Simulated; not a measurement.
# Simulated STM of W2CS2 MXene, 2 layers, AB

Aim: Tersoff-Hamann images and vacuum spectra of W2CS2 MXene, 2 layers, AB.

Calculated with an electronic-structure code; plane-wave DFT, PBE-D4, built-in PAW, in the first sound run; inputs show where later runs differ.

Report form: the programs' logs are mostly left out.

## (1) Set-up

The cell holds 10 atoms: 4 S, 4 W and 2 C. Cell: a = 3.125 Å, b = 3.125 Å, c = 60.800 Å, α = 90.0°, β = 90.0°, γ = 120.0°. Vacuum lies along c.

Coordinates:

```cif
data_structure
_symmetry_space_group_name_H-M 'P 1'
_symmetry_Int_Tables_number 1
_cell_length_a 3.1254
_cell_length_b 3.1254
_cell_length_c 60.8002
_cell_angle_alpha 90.000
_cell_angle_beta 90.000
_cell_angle_gamma 120.000
_cell_volume 514.34
loop_
_atom_site_label
_atom_site_type_symbol
_atom_site_fract_x
_atom_site_fract_y
_atom_site_fract_z
_atom_site_occupancy
S1 S 0.33333 0.66667 0.37747 1
W2 W 0.66667 0.33333 0.40611 1
C3 C 0.00000 0.00000 0.42640 1
W4 W 0.33333 0.66667 0.44668 1
S5 S 0.66667 0.33333 0.47533 1
S6 S 0.66667 0.33333 0.52467 1
W7 W 0.00000 0.00000 0.55332 1
C8 C 0.33333 0.66667 0.57360 1
W9 W 0.66667 0.33333 0.59389 1
S10 S 0.00000 0.00000 0.62253 1
```

## (2) Relaxation

The starting cell is a guess, so the in-plane lattice and the atoms are relaxed first, with the slab cut off from its images along the normal.

The input, input.yaml:

```yaml
crystal:
  lattice:
    - [3.125408, 0.0, 0.0]
    - [-1.562704, 2.7066827252, 0.0]
    - [0.0, 0.0, 60.8001697964]
  atoms:
    - { symbol: S, position: [0.3333333333, 0.6666666667, 0.3774660511] }
    - { symbol: W, position: [0.6666666667, 0.3333333333, 0.4061146507] }
    - { symbol: C, position: [0.0, 0.0, 0.4263975337] }
    - { symbol: W, position: [0.3333333333, 0.6666666667, 0.4466804166] }
    - { symbol: S, position: [0.6666666667, 0.3333333333, 0.4753290162] }
    - { symbol: S, position: [0.6666666667, 0.3333333333, 0.5246709838] }
    - { symbol: W, position: [0.0, 0.0, 0.5533195834] }
    - { symbol: C, position: [0.3333333333, 0.6666666667, 0.5736024663] }
    - { symbol: W, position: [0.6666666667, 0.3333333333, 0.5938853493] }
    - { symbol: S, position: [0.0, 0.0, 0.6225339489] }
  periodic: [true, true, false]
kpoints:
  mp_grid: { grid: [10, 10, 1] }
hamiltonian:
  xc: pbe
  dispersion: d4
scf:
  occupations: { method: fermi_dirac, width: 0.05 }
  convergence: { dr2_threshold: 1.0e-09 }
relax:
  f_tol: 0.015
  max_steps: 90
  cell: {}
output:
  write_potential: true
  write_density: true
  volumetric_format: npy
```

Run with:

```console
$ dft run input.yaml --threads 4 --pin off --max-ram 6144MiB --backend cpu --events-out ev --progress --plain --runs-dir out
```

Run time: 87 s. Hardware: 4 threads of Arm Neoverse V1, shared host; peak memory 1.3 GiB; 5.7 min of CPU time.

The steps of the relaxation:

| step | energy less that of the first step (eV) | largest force component (eV/Å) | volume (Å³) |
| --- | --- | --- | --- |
| 1 | 0.0000 | 1.6718 | 514.34 |
| 2 | -0.6476 | 0.9595 | 519.98 |
| 3 | -0.9182 | 0.5435 | 543.48 |
| 4 | -0.9604 | 0.0657 | 556.42 |
| 5 | -0.9681 | 0.0508 | 554.51 |
| 6 | -0.9693 | 0.0149 | 554.09 |
| 7 | -0.9695 | 0.0032 | 553.88 |
| 8* | -0.9804 | 0.0027 | 553.88 |
| 9 | -0.9804 | 0.0040 | 554.37 |
| 10* | -0.9805 | 0.0040 | 554.37 |

Relaxation steps marked * repeat the geometry before them on a plane-wave basis chosen anew for their cell, so energy and pressure can jump there.

The run keeps the 12 symmetry operations that it works with, so distortions that break them were not tested.

| cell as run | before | after | change |
| --- | --- | --- | --- |
| a (Å) | 3.125 | 3.245 | +3.8 % |
| b (Å) | 3.125 | 3.245 | +3.8 % |

The atoms that moved most (Å, along periodic axes as changes of fractional coordinates times the final cell, across vacuum about the mean position):

| atom | dx | dy | dz | length |
| --- | --- | --- | --- | --- |
| S10 | 0.000 | 0.000 | -0.373 | 0.373 |
| S1 | 0.000 | 0.000 | 0.373 | 0.373 |
| W2 | 0.000 | 0.000 | 0.250 | 0.250 |
| W9 | 0.000 | 0.000 | -0.250 | 0.250 |
| S5 | 0.000 | 0.000 | -0.212 | 0.212 |
| S6 | 0.000 | 0.000 | 0.212 | 0.212 |
| W7 | 0.000 | 0.000 | 0.088 | 0.088 |
| W4 | 0.000 | 0.000 | -0.088 | 0.088 |

This step gave:

```yaml
energy_at_zero_smearing: -45656.3208 eV
```

The lattice constant a goes from 3.125 to 3.245 Å.

## (3) Band densities for the images

This step: plane-wave DFT, PBE-D4, built-in PAW; Tersoff-Hamann images.

In the Tersoff-Hamann model the current follows the density of the states between the Fermi level and the bias, at the tip's place. That density is a faint tail, so the mesh is dense, empty bands are added and converged tightly, and narrow windows give the spectrum.

The cell differs from the one that the last finished run ended in (c 60.800 → 31.154 Å).

The input, input.yaml:

```yaml
crystal:
  lattice:
    - [3.2447566951, 0.0, 0.0]
    - [-1.6223783475, 2.810041727, 0.0]
    - [0.0, 0.0, 31.1544986519]
  atoms:
    - { symbol: S, position: [0.3333333333, 0.6666666667, 0.2728337918] }
    - { symbol: W, position: [0.6666666667, 0.3333333333, 0.3248145608] }
    - { symbol: C, position: [0.0, 0.0, 0.3589607171] }
    - { symbol: W, position: [0.3333333333, 0.6666666667, 0.3931296907] }
    - { symbol: S, position: [0.6666666667, 0.3333333333, 0.4450537736] }
    - { symbol: S, position: [0.6666666667, 0.3333333333, 0.5549462264] }
    - { symbol: W, position: [0.0, 0.0, 0.6068703093] }
    - { symbol: C, position: [0.3333333333, 0.6666666667, 0.6410392829] }
    - { symbol: W, position: [0.6666666667, 0.3333333333, 0.6751854392] }
    - { symbol: S, position: [0.0, 0.0, 0.7271662082] }
kpoints:
  mp_grid: { grid: [24, 24, 1] }
hamiltonian:
  xc: pbe
  dispersion: d4
scf:
  occupations: { method: fermi_dirac, width: 0.05 }
  convergence: { dr2_threshold: 1.0e-09 }
  n_extra_bands: 18
efield:
  axis: 3
  dipole_correction: true
  ramp_position: 0.97
  ramp_width: 0.06
output:
  band_densities:
    - { e_range: [-1.2, 0] }
    - { e_range: [-2.0, 0] }
    - { e_range: [-2.8, 0] }
    - { e_range: [0, 1.2] }
    - { e_range: [0, 2.0] }
    - { e_range: [0, 2.8] }
    - { e_range: [-3.0, -2.8] }
    - { e_range: [-2.8, -2.6] }
    - { e_range: [-2.6, -2.4] }
    - { e_range: [-2.4, -2.2] }
    - { e_range: [-2.2, -2.0] }
    - { e_range: [-2.0, -1.8] }
    - { e_range: [-1.8, -1.6] }
    - { e_range: [-1.6, -1.4] }
    - { e_range: [-1.4, -1.2] }
    - { e_range: [-1.2, -1.0] }
    - { e_range: [-1.0, -0.8] }
    - { e_range: [-0.8, -0.6] }
    - { e_range: [-0.6, -0.4] }
    - { e_range: [-0.4, -0.2] }
    - { e_range: [-0.2, 0.0] }
    - { e_range: [0.0, 0.2] }
    - { e_range: [0.2, 0.4] }
    - { e_range: [0.4, 0.6] }
    - { e_range: [0.6, 0.8] }
    - { e_range: [0.8, 1.0] }
    - { e_range: [1.0, 1.2] }
    - { e_range: [1.2, 1.4] }
    - { e_range: [1.4, 1.6] }
    - { e_range: [1.6, 1.8] }
    - { e_range: [1.8, 2.0] }
    - { e_range: [2.0, 2.2] }
    - { e_range: [2.2, 2.4] }
    - { e_range: [2.4, 2.6] }
    - { e_range: [2.6, 2.8] }
    - { e_range: [2.8, 3.0] }
  band_residual_tolerance: 0.0001
  dos: { projected: true, e_range: [-5, 4] }
  write_potential: true
  write_density: true
  volumetric_format: npy
```

It took 52 s on 4 threads; peak memory 1.4 GiB; 3.4 min of CPU time.

Numbers from this step:

```yaml
energy_at_zero_smearing: -45656.3726 eV
work_function_upper_face: 5.059 eV
dipole_along_the_normal: 6.03e-9 e·Å
decay_constant_at_minus_1p2_v: 1.270 Å⁻¹
decay_constant_at_minus_2_v: 1.331 Å⁻¹
decay_constant_at_minus_2p8_v: 1.375 Å⁻¹
decay_constant_at_plus_1p2_v: 1.211 Å⁻¹
decay_constant_at_plus_2_v: 1.100 Å⁻¹
decay_constant_at_plus_2p8_v: 1.084 Å⁻¹
```

Tip height over the top atom over a1 and a2. Constant current at the density 4.225e-06 e/Å^3, sample bias +2.8 V.

Ten even steps from '0' (4.995 Å) to '9' (5.008 Å):
```
222333344455554443333222
223333455666665543333222
233344566666666544333222
333445667777766544333222
333456678888766543332222
334566789998766543332223
345667899998766543322223
345678999998765433222223
346678999987664332211223
356678999876653322111223
456678888766543221111223
456677777665432110001123
456666666654321100001123
345666665433211000001123
345555554332110000001123
344444443322100000001223
333443333221000000001223
333333332211000000011223
333333322111000000111223
333332222111111111112222
222222222222111122222222
222222222222222222222222
222222333333333333332222
222233333334443333333222
```
Columns: a1 from 0 to 0.958; rows upwards: a2 from 0 to 0.958.

Tip height over the top atom over a1 and a2. Constant current at the density 2.610e-04 e/Å^3, sample bias +2 V.

Ten even steps from '_' (2.960 Å) to '@' (3.043 Å):
```
@@@@@@%%%%##**++==----::::----==++**##%%%%@@@@@@
@@@@@@%%##**++++==----------==++++**##%%@@@@@@@@
@@%%%%##****++==------------==++****##%%%%@@@@@@
%%%%##****++====----------====++****##%%%%%%%%%%
####****++====------------====++****####%%%%%%%%
****++++====------::------====++++****##########
++++++====------::::------====++++++************
======--------::::::--------======++++++++++++++
------------::::::::------------================
------------------------------------------------
::::--------------------::::::::::::::::::::::::
::::------------------::::::::..............::::
::------========------::::........____........::
----==============----::::....__________....::::
--==++++++++++++==----::....____________....::--
==++++******++++====--::....__________....::--==
++************++++==--::..____________..::--==++
**##########****++==--::..__________..::--==++**
##%%%%%%%%####**++==--::....____....::--==++**##
%%%%@@%%%%%%##**++==--::..........::--==++**##%%
@@@@@@@@%%%%##**++==--::........::--==++**##%%%%
@@@@@@@@%%%%##**++==--::::..::::--==++**##%%%%@@
@@@@@@@@%%%%##**++==--::::::::--==++**##%%%%@@@@
@@@@@@@@%%##**++==----::::::----==++**##%%@@@@@@
```
Columns: a1 from 0 to 0.958; rows upwards: a2 from 0 to 0.958.

Tip height over the top atom over a1 and a2. Constant current at the density 1.904e-07 e/Å^3, sample bias -1.2 V.

Ten even steps from '_' (4.989 Å) to '@' (5.016 Å):
```
@@@@%%%%##**++==--::::::::::::--==++**##%%%%@@@@
@@%%%%##**++++==--::::::::::--==++++**##%%%%@@@@
%%%%####**++==----::::::::----==++**####%%%%%%%%
####****++====--::::::::::--====++****####%%%%%%
##**++++====--::::::::::::--====++++**##########
++++++====--::::::::::::::--====++++++**********
======----::::::::::::::::----======++++++++++++
==------::::::::::::::::::------================
--::::::::::::::::::::::::::::------------------
::::::::::::::::::::::::::::::::::::::::::::::::
::::::::::::::::::::::::::::::................::
::::::::::::::::::::::::::......................
::::::------------::::::......____________......
::::----======----::::::....______________....::
----============----::....________________....::
====++++++++++====--::....______________....::--
==++++****++++====--::....____________....::--==
++****##****++++==--::....__________....::--==++
############**++==--::....________....::--==++**
##%%%%%%####**++==--::....______....::--==++**##
%%%%%%%%%%##**++==--::............::--==++**##%%
@@@@@@%%%%##**++==--::..........::--==++**##%%%%
@@@@@@%%%%##**++==--::::....::::--==++**##%%%%@@
@@@@@@%%####++====--::::::::::--====++####%%@@@@
```
Columns: a1 from 0 to 0.958; rows upwards: a2 from 0 to 0.958.

Tip height over the top atom over a1 and a2. Constant current at the density 4.935e-05 e/Å^3, sample bias -2 V.

Ten even steps from '_' (2.83 Å) to '@' (3.13 Å):
```
@@@@@@@@%%####**++====----====++**####%%@@@@@@@@
@@@@@@%%%%##**++++==========++++**##%%%%@@@@@@@@
@@@@%%%%##****++============++****##%%%%@@@@@@@@
%%%%%%##****++++==========++++****##%%%%%%%%@@%%
%%####****++++============++++****####%%%%%%%%%%
####****++++==============++++****##############
****++++++================++++++********####****
++++++======================++++++++**********++
==================================++++++++++++==
================================================
----====================------------------------
----==================------::::::::::::::::::--
--======++++++++======----::::............::::--
====++++++++++++++====--::::....______....::::--
==++++********++++====--::....________....::--==
++**************++====--::..__________..::--====
**############**++++==--::..________..::--==++++
####%%%%%%####****++==--::..______..::--==++****
%%%%%%%%%%%%##****++==--::........::--==++****##
%%@@@@@@%%%%####**++==--::......::--==++**####%%
@@@@@@@@%%%%####**++==--::::::::--==++**####%%%%
@@@@@@@@@@%%##****++==--::::::--==++****##%%@@@@
@@@@@@@@%%%%##**++====--------====++**##%%%%@@@@
@@@@@@@@%%%%##**++====------====++**##%%%%@@@@@@
```
Columns: a1 from 0 to 0.958; rows upwards: a2 from 0 to 0.958.

Density over a1 and a2. Constant height 5 Å over the top atom, sample bias -2.8 V.

Ten even steps from '0' (3.61 × 1e-7 e/Å³) to '9' (4.12 × 1e-7 e/Å³):
```
999876543322223345678999
998776543322233456778999
887765443322334456778899
877654433222334456778888
766544333223334456677777
655443332223334455666666
544433322223334445555555
433333222223333344444444
333322222222333333333333
222222222222222222222222
222223333222222221111222
222333333322221111111112
223333333322211100001112
233444443322110000000112
334444443322110000001122
445555544322100000001223
556666554321100000011234
667776654321100000112345
777777654321100001123456
888887654321110111234567
899887654322111122345678
999987654322111223456789
999987654322222234567899
999887654322222345678899
```
Columns: a1 from 0 to 0.958; rows upwards: a2 from 0 to 0.958.

Table of local density of states 4 A over the top atom by energy, zero at the Fermi level; values in e/(Å³ eV):

| energy (eV) | mean over the cell | over S (atom 10) | over W (atom 9) |
| --- | --- | --- | --- |
| -2.90 | 3.0e-6 | 4.3e-6 | 2.2e-6 |
| -2.70 | 2.9e-6 | 3.9e-6 | 2.3e-6 |
| -2.30 | 2.4e-6 | 2.9e-6 | 2.1e-6 |
| -2.10 | 4.2e-6 | 5.1e-6 | 3.6e-6 |
| -1.70 | 1.0e-6 | 1.4e-6 | 6.8e-7 |
| -1.50 | 1.2e-6 | 1.6e-6 | 9.1e-7 |
| -1.30 | 1.3e-6 | 1.8e-6 | 1.0e-6 |
| -0.90 | 9.7e-7 | 1.2e-6 | 7.7e-7 |
| -0.70 | 1.3e-6 | 1.5e-6 | 1.1e-6 |
| -0.50 | 1.2e-6 | 1.4e-6 | 1.1e-6 |
| -0.10 | 5.5e-6 | 5.7e-6 | 5.4e-6 |
| 0.10 | 4.5e-6 | 4.8e-6 | 4.5e-6 |
| 0.50 | 3.6e-6 | 3.9e-6 | 3.5e-6 |
| 0.70 | 5.5e-6 | 5.8e-6 | 5.4e-6 |
| 0.90 | 1.7e-6 | 1.8e-6 | 1.6e-6 |
| 1.30 | 3.2e-5 | 3.3e-5 | 3.0e-5 |
| 1.50 | 2.6e-5 | 2.7e-5 | 2.5e-5 |
| 1.70 | 5.0e-5 | 5.1e-5 | 5.0e-5 |
| 2.10 | 1.7e-5 | 1.7e-5 | 1.7e-5 |
| 2.30 | 4.7e-6 | 4.9e-6 | 4.7e-6 |
| 2.70 | 4.4e-6 | 3.5e-6 | 3.8e-6 |
| 2.90 | 1.0e-5 | 8.6e-6 | 8.6e-6 |

States from -2 to 0 eV. Planar mean of the window's density against height over the top atom:

| height over the top atom (Å) | planar mean of the window's density (e/Å³) |
| --- | --- |
| 1.50 | 0.00295 |
| 1.75 | 0.00149 |
| 2.00 | 7.5e-4 |
| 2.25 | 3.8e-4 |
| 2.50 | 1.9e-4 |
| 2.75 | 9.7e-5 |
| 3.00 | 4.9e-5 |
| 3.25 | 2.5e-5 |
| 3.50 | 1.3e-5 |
| 3.75 | 6.6e-6 |
| 4.00 | 3.4e-6 |
| 4.25 | 1.7e-6 |
| 4.50 | 8.9e-7 |
| 4.75 | 4.6e-7 |
| 5.00 | 2.4e-7 |
| 5.25 | 1.3e-7 |
| 5.50 | 6.6e-8 |
| 5.75 | 3.5e-8 |
| 6.00 | 1.9e-8 |
| 6.25 | 9.9e-9 |
| 6.50 | 5.3e-9 |
| 6.75 | 2.8e-9 |

Projected DOS per atom over height of the atomic layer and energy from the Fermi level. Layers: S W C W S S W C W S from below.

Values in states/eV, 22 rows by 10 columns, each cell a mean:
```
0.08 0.40 0.36 0.42 0.08 0.08 0.42 0.36 0.40 0.08
0.09 0.30 0.16 0.30 0.08 0.08 0.30 0.16 0.30 0.09
0.20 0.62 0.15 0.62 0.20 0.20 0.62 0.15 0.62 0.20
0.30 0.83 0.20 0.83 0.30 0.30 0.83 0.20 0.83 0.30
0.45 0.88 0.27 0.89 0.45 0.45 0.89 0.27 0.88 0.45
0.55 2.26 0.26 2.30 0.57 0.57 2.30 0.26 2.26 0.55
0.39 1.76 0.32 1.74 0.37 0.37 1.74 0.32 1.76 0.39
0.10 1.08 0.18 1.08 0.10 0.10 1.08 0.18 1.08 0.10
0.16 0.70 0.13 0.69 0.15 0.15 0.69 0.13 0.70 0.16
0.19 0.67 0.09 0.68 0.19 0.19 0.68 0.09 0.67 0.19
0.19 0.48 0.08 0.49 0.19 0.19 0.49 0.08 0.48 0.19
0.40 0.54 0.13 0.54 0.40 0.40 0.54 0.13 0.54 0.40
0.23 0.35 0.09 0.36 0.24 0.24 0.36 0.09 0.35 0.23
0.24 0.26 0.12 0.26 0.27 0.27 0.26 0.12 0.26 0.24
0.55 0.43 0.21 0.42 0.62 0.62 0.42 0.21 0.43 0.55
0.61 0.30 0.17 0.28 0.64 0.64 0.28 0.17 0.30 0.61
0.87 0.47 0.17 0.51 0.86 0.86 0.51 0.17 0.47 0.87
1.52 0.78 0.21 0.74 1.12 1.12 0.74 0.21 0.78 1.52
1.34 0.93 0.22 0.98 1.41 1.41 0.98 0.22 0.93 1.34
1.04 0.63 0.20 0.63 0.99 0.99 0.63 0.20 0.63 1.04
0.68 0.53 0.21 0.48 0.80 0.80 0.48 0.21 0.53 0.68
0.60 0.53 0.25 0.52 0.62 0.62 0.52 0.25 0.53 0.60
```
Columns: height of the atomic layer (Å) from 8.5 to 22.7 (not evenly spaced); rows upwards: energy from the Fermi level (eV) from -4.97 to 3.92.

Band density in the ca plane at fractional y = 0.667, with atoms of S and W and C within 0.2 Å of it.

Ten even steps from '0' (0.00 Å⁻³) to '9' (0.12 Å⁻³), each cell a mean:
```
00000000000000000000001364211111012210000002
00000000000000000000001364111111012210000012
00000000000000000001211133212343111110000001
00000000000000000024541011123697311000000000
00000000000000000122231000137777730000000000
00000000000000000122121000137767930000000000
00000000000000000024541001123697310000000000
00000000000000000012221123222454111110000001
```
Columns run along c (16.0 Å, from fractional 0.04 to 0.56 of the cell), rows up along a (3.2 Å). Atoms in or near the plane, at fractional coordinates: S at (0.27, 0.33), W at (0.39, 0.33).

(Continued in part 2 of 2.)

[Logs are printed without paths, hosts, clocks, repeated set-up lines and the standing remarks that a program may print on its own settings, such as how far it seeks lower states.]

[Hosts, paths, dates, database ids (printed as entryN), source tags and the programs' standing remarks are cut or masked in the printed files.]
